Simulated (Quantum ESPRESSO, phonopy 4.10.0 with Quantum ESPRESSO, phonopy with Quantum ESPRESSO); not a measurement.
# WS2, 3 layers: zone-centre modes from displaced atoms, part 2 of 2

Is this structure of WS2, 3 layers stable at the zone centre?

Quantum ESPRESSO 7.5; DFT LDA, plane waves, GBRV ultrasoft pseudopotentials (first level; the others are named where they enter).

So far. Step 4 (From forces to phonons, Quantum ESPRESSO LDA (own cell)): The lowest optical mode at Γ lies at 14 cm⁻¹. The 6 lowest optical modes, in which whole layers slide or breathe, lie at 14, 22, 25 and 39 cm⁻¹.

## 7. Force constants by phonopy, Quantum ESPRESSO PBEsol (own cell)

Level of this step: DFT PBEsol, plane waves, GBRV ultrasoft pseudopotentials (phonopy 4.10.0 with Quantum ESPRESSO).

phonons.py reads:

```python
import numpy as np
import phonopy

ph = phonopy.load('phonopy_disp.yaml', produce_fc=False, is_nac=False)
f = np.load('forces.npy')
ph.forces = f - f.mean(axis=1, keepdims=True)
ph.produce_force_constants()
ph.symmetrize_force_constants()
ph.run_qpoints([[0, 0, 0]])
print('THz', np.round(ph.qpoints.frequencies[0], 3))
ph.set_irreps([0, 0, 0], degeneracy_tolerance=0.05)
ph.show_irreps()
```

On the command line:

```
$ python phonons.py
```

What it wrote:

```text
THz [ 0.     0.     0.     0.274  0.274  0.4    0.509  0.509  0.699  8.832
  8.832  8.849  8.849  8.86   8.86  10.623 10.623 10.642 10.642 10.643
 10.643 12.456 12.473 12.482 13.081 13.114 13.114]

-------------------------------
  Irreducible representations
-------------------------------
q-point: [0. 0. 0.]
Point group: -6m2
Point group at q-point: -6m2

Original rotation matrices:

     1         2         3         4         5         6
 --------  --------  --------  --------  --------  --------
  1  0  0  -1  1  0   0 -1  0   1  0  0  -1  1  0   0 -1  0
  0  1  0  -1  0  0   1 -1  0   0  1  0  -1  0  0   1 -1  0
  0  0  1   0  0 -1   0  0  1   0  0 -1   0  0  1   0  0 -1

     7         8         9        10        11        12
 --------  --------  --------  --------  --------  --------
  0 -1  0   1  0  0  -1  1  0   0 -1  0   1  0  0  -1  1  0
 -1  0  0   1 -1  0   0  1  0  -1  0  0   1 -1  0   0  1  0
  0  0 -1   0  0  1   0  0 -1   0  0  1   0  0 -1   0  0  1

Transformation matrix:

 1.000  0.000  0.000
 0.000  1.000  0.000
 0.000  0.000  1.000

Rotation matrices after transformation matrix:

     E        S3        C3        sgh       C3        S3
 --------  --------  --------  --------  --------  --------
  1  0  0  -1  1  0   0 -1  0   1  0  0  -1  1  0   0 -1  0
  0  1  0  -1  0  0   1 -1  0   0  1  0  -1  0  0   1 -1  0
  0  0  1   0  0 -1   0  0  1   0  0 -1   0  0  1   0  0 -1

    C'2       sgv       C'2       sgv       C'2       sgv
 --------  --------  --------  --------  --------  --------
  0 -1  0   1  0  0  -1  1  0   0 -1  0   1  0  0  -1  1  0
 -1  0  0   1 -1  0   0  1  0  -1  0  0   1 -1  0   0  1  0
  0  0 -1   0  0  1   0  0 -1   0  0  1   0  0 -1   0  0  1

Character table:

  1 (   0.000): Not found. Try adjusting tolerance value in IRREPS.
    ( 3,   0.0) ( 2, 180.0) ( 0,   0.0) ( 1,   0.0) ( 0,   0.0) ( 2, 180.0)
    ( 1, 180.0) ( 1,   0.0) ( 1, 180.0) ( 1,   0.0) ( 1, 180.0) ( 1,   0.0)

  4 (   0.274): E''
    ( 2,   0.0) ( 1,   0.0) ( 1, 180.0) ( 2, 180.0) ( 1, 180.0) ( 1,   0.0)
    ( 0,   0.0) ( 0,   0.0) ( 0,   0.0) ( 0,   0.0) ( 0,   0.0) ( 0,   0.0)

  6 (   0.400): A1'
    ( 1,   0.0) ( 1,   0.0) ( 1,   0.0) ( 1,   0.0) ( 1,   0.0) ( 1,   0.0)
    ( 1,   0.0) ( 1,   0.0) ( 1,   0.0) ( 1,   0.0) ( 1,   0.0) ( 1,   0.0)

  7 (   0.509): E'
    ( 2,   0.0) ( 1, 180.0) ( 1, 180.0) ( 2,   0.0) ( 1, 180.0) ( 1, 180.0)
    ( 0,   0.0) ( 0,   0.0) ( 0,   0.0) ( 0,   0.0) ( 0,   0.0) ( 0,   0.0)

  9 (   0.699): A2''
    ( 1,   0.0) ( 1, 180.0) ( 1,   0.0) ( 1, 180.0) ( 1,   0.0) ( 1, 180.0)
    ( 1, 180.0) ( 1,   0.0) ( 1, 180.0) ( 1,   0.0) ( 1, 180.0) ( 1,   0.0)

 10 (   8.832): Not found. Try adjusting tolerance value in IRREPS.
    ( 6,   0.0) ( 1,   0.0) ( 3, 180.0) ( 2, 180.0) ( 3, 180.0) ( 1,   0.0)
    ( 0,   0.0) ( 0,   0.0) ( 0,   0.0) ( 0,   0.0) ( 0,   0.0) ( 0,   0.0)

 16 (  10.623): Not found. Try adjusting tolerance value in IRREPS.
    ( 6,   0.0) ( 1, 180.0) ( 3, 180.0) ( 2,   0.0) ( 3, 180.0) ( 1, 180.0)
    ( 0,   0.0) ( 0,   0.0) ( 0,   0.0) ( 0,   0.0) ( 0,   0.0) ( 0,   0.0)

 22 (  12.456): Not found. Try adjusting tolerance value in IRREPS.
    ( 3,   0.0) ( 1,   0.0) ( 3,   0.0) ( 1,   0.0) ( 3,   0.0) ( 1,   0.0)
    ( 1,   0.0) ( 3,   0.0) ( 1,   0.0) ( 3,   0.0) ( 1,   0.0) ( 3,   0.0)

 25 (  13.081): Not found. Try adjusting tolerance value in IRREPS.
    ( 3,   0.0) ( 1, 180.0) ( 3,   0.0) ( 1, 180.0) ( 3,   0.0) ( 1, 180.0)
    ( 1, 180.0) ( 3,   0.0) ( 1, 180.0) ( 3,   0.0) ( 1, 180.0) ( 3,   0.0)
```

Worked out from the results:

| Item | Value |
| --- | --- |
| highest optical zone-centre mode (no LO-TO term) | 437.4 cm⁻¹ |
| lowest optical zone-centre mode | 9.14 cm⁻¹ |

No LO-TO term; unit eigenvectors of the mass-weighted matrix. Modes at Γ, with each element's share of the kinetic energy:

```tsv
mode	frequency (cm⁻¹)	W %	S %
1	0.0	74	26
2	0.0	74	26
3	0.0	74	26
4	9.1	74	26
5	9.1	74	26
6	13.3	74	26
7	17.0	74	26
8	17.0	74	26
9	23.3	74	26
10	294.6	0	100
11	294.6	0	100
12	295.2	0	100
13	295.2	0	100
14	295.5	0	100
15	295.5	0	100
16	354.3	26	74
17	354.3	26	74
18	355.0	26	74
19	355.0	26	74
20	355.0	26	74
21	355.0	26	74
22	415.5	0	100
23	416.1	0	100
24	416.4	0	100
25	436.3	26	74
26	437.4	26	74
27	437.4	26	74
```

The highest optical mode goes from 442 cm⁻¹ in the first level to 437 cm⁻¹, in a cell 1.2 % larger, which alone would push it that way. The 6 lowest optical modes, in which whole layers slide or breathe, lie at 9, 13, 17 and 23 cm⁻¹.

## 8. The two compared: Quantum ESPRESSO LDA GBRV ultrasoft 40 (own cell) and Quantum ESPRESSO PBEsol GBRV ultrasoft 40 (own cell)

Modes are matched by rank at each shared wavevector, so modes of unlike symmetry can be paired where their order differs.

Worked out from the results:

* root-mean-square difference: 5.8 cm⁻¹
* largest difference: 15.24 cm⁻¹

The 12 of 24 modes that differ most. Frequencies side by side:

```tsv
q (reciprocal lattice)	mode	Quantum ESPRESSO LDA GBRV ultrasoft 40 (own cell) (cm⁻¹)	Quantum ESPRESSO PBEsol GBRV ultrasoft 40 (own cell) (cm⁻¹)
0 0 0	4	14.39	9.14
0 0 0	5	14.39	9.14
0 0 0	6	22.02	13.34
0 0 0	7	24.84	16.96
0 0 0	8	24.84	16.96
0 0 0	9	38.56	23.32
0 0 0	18	359.3	355
0 0 0	19	359.3	355
0 0 0	20	359.3	355
0 0 0	23	420.9	416.1
0 0 0	24	422.4	416.4
0 0 0	27	442.1	437.4
```

The largest difference on the solved modes is 15.2 cm⁻¹, 3.4 % of the first level's highest frequency, between 39 and 23 cm⁻¹ as paired by rank.

## 9. The ladder

Results and cost are set side by side.

Optical modes at the zone centre, no LO-TO term; the CPU times of displaced-cell rows hold their relaxation where they had one. Levels:

```tsv
level	volume (Å³/atom)	highest (cm⁻¹)	median (cm⁻¹)	lowest optical (cm⁻¹)	imaginary modes	CPU time (s)
Quantum ESPRESSO LDA GBRV ultrasoft 40 (own cell)	28.67	442.1	328.9	14.4	0	19848
Quantum ESPRESSO PBEsol GBRV ultrasoft 40 (own cell)	29.02	437.4	324.9	9.1	0	20540
```

The highest mode spans 437.4 to 442.1 cm⁻¹ over the rows.

## 10. Outcome

```yaml
space_group_after_relaxation: P-6m2
highest_and_lowest_optical_mode_quantum_espresso_lda_gbrv_ultrasoft_40_own_cell: 442 and 14 cm⁻¹
highest_and_lowest_optical_mode_quantum_espresso_pbesol_gbrv_ultrasoft_40_own_cell: 437 and 9 cm⁻¹
highest_optical_zone_centre_mode_no_lo_to_term_first_level: 442.1 cm⁻¹
```

In words: With Quantum ESPRESSO LDA the optical modes of WS2 at the zone centre run from 14 to 442 cm⁻¹, so it is stable at Γ. Each in its own relaxed cell, Quantum ESPRESSO PBEsol GBRV ultrasoft 40 misses Quantum ESPRESSO LDA GBRV ultrasoft 40 by 1.3 % of its highest frequency (root mean square). The rigid-layer modes lie at 14, 22, 25 and 39 cm⁻¹ with LDA; 9, 13, 17 and 23 cm⁻¹ with PBEsol. Where modes are paired by rank, a crossing of modes can hide larger changes than these shares show. No row of the table has an imaginary mode at the zone centre; other wavevectors were not solved. These are harmonic frequencies at zero temperature: anharmonic shifts and linewidths and thermal expansion are left out. Spin-orbit coupling is left out, which can matter for the heavy elements here. The sheet is repeated along c with vacuum between and no cut of the Coulomb interaction. The slab follows the bulk's usual stacking. Volumes include the vacuum, so their changes are changes of area. Without a dispersion term the binding between layers is left to the functional's own error: LDA binds by chance, gradient-corrected functionals hardly bind.

Wall times in the study that this comes from, which may hold more runs than are used here (Quantum ESPRESSO, WS2, 9 atoms, k-mesh 9×9×1), all on 8 threads of Arm Neoverse V1, shared host:

| run | level | supercell | wall time |
| --- | --- | --- | --- |
| relax cell and atoms | LDA | – | 24 min |
| forces on displaced supercells | LDA | 1×1×1 | 17 min |
| forces on displaced supercells | PBEsol | 1×1×1 | 16 min |

[Host names and launcher messages were left out of these logs when they were recorded.]

[Logs are printed without paths, hosts, clocks, repeated set-up lines and the standing remarks that a program may print on its own settings, such as how far it seeks lower states.]

[Hosts, paths, dates, database ids (printed as entryN), source tags and the programs' standing remarks are cut or masked in the printed files.]
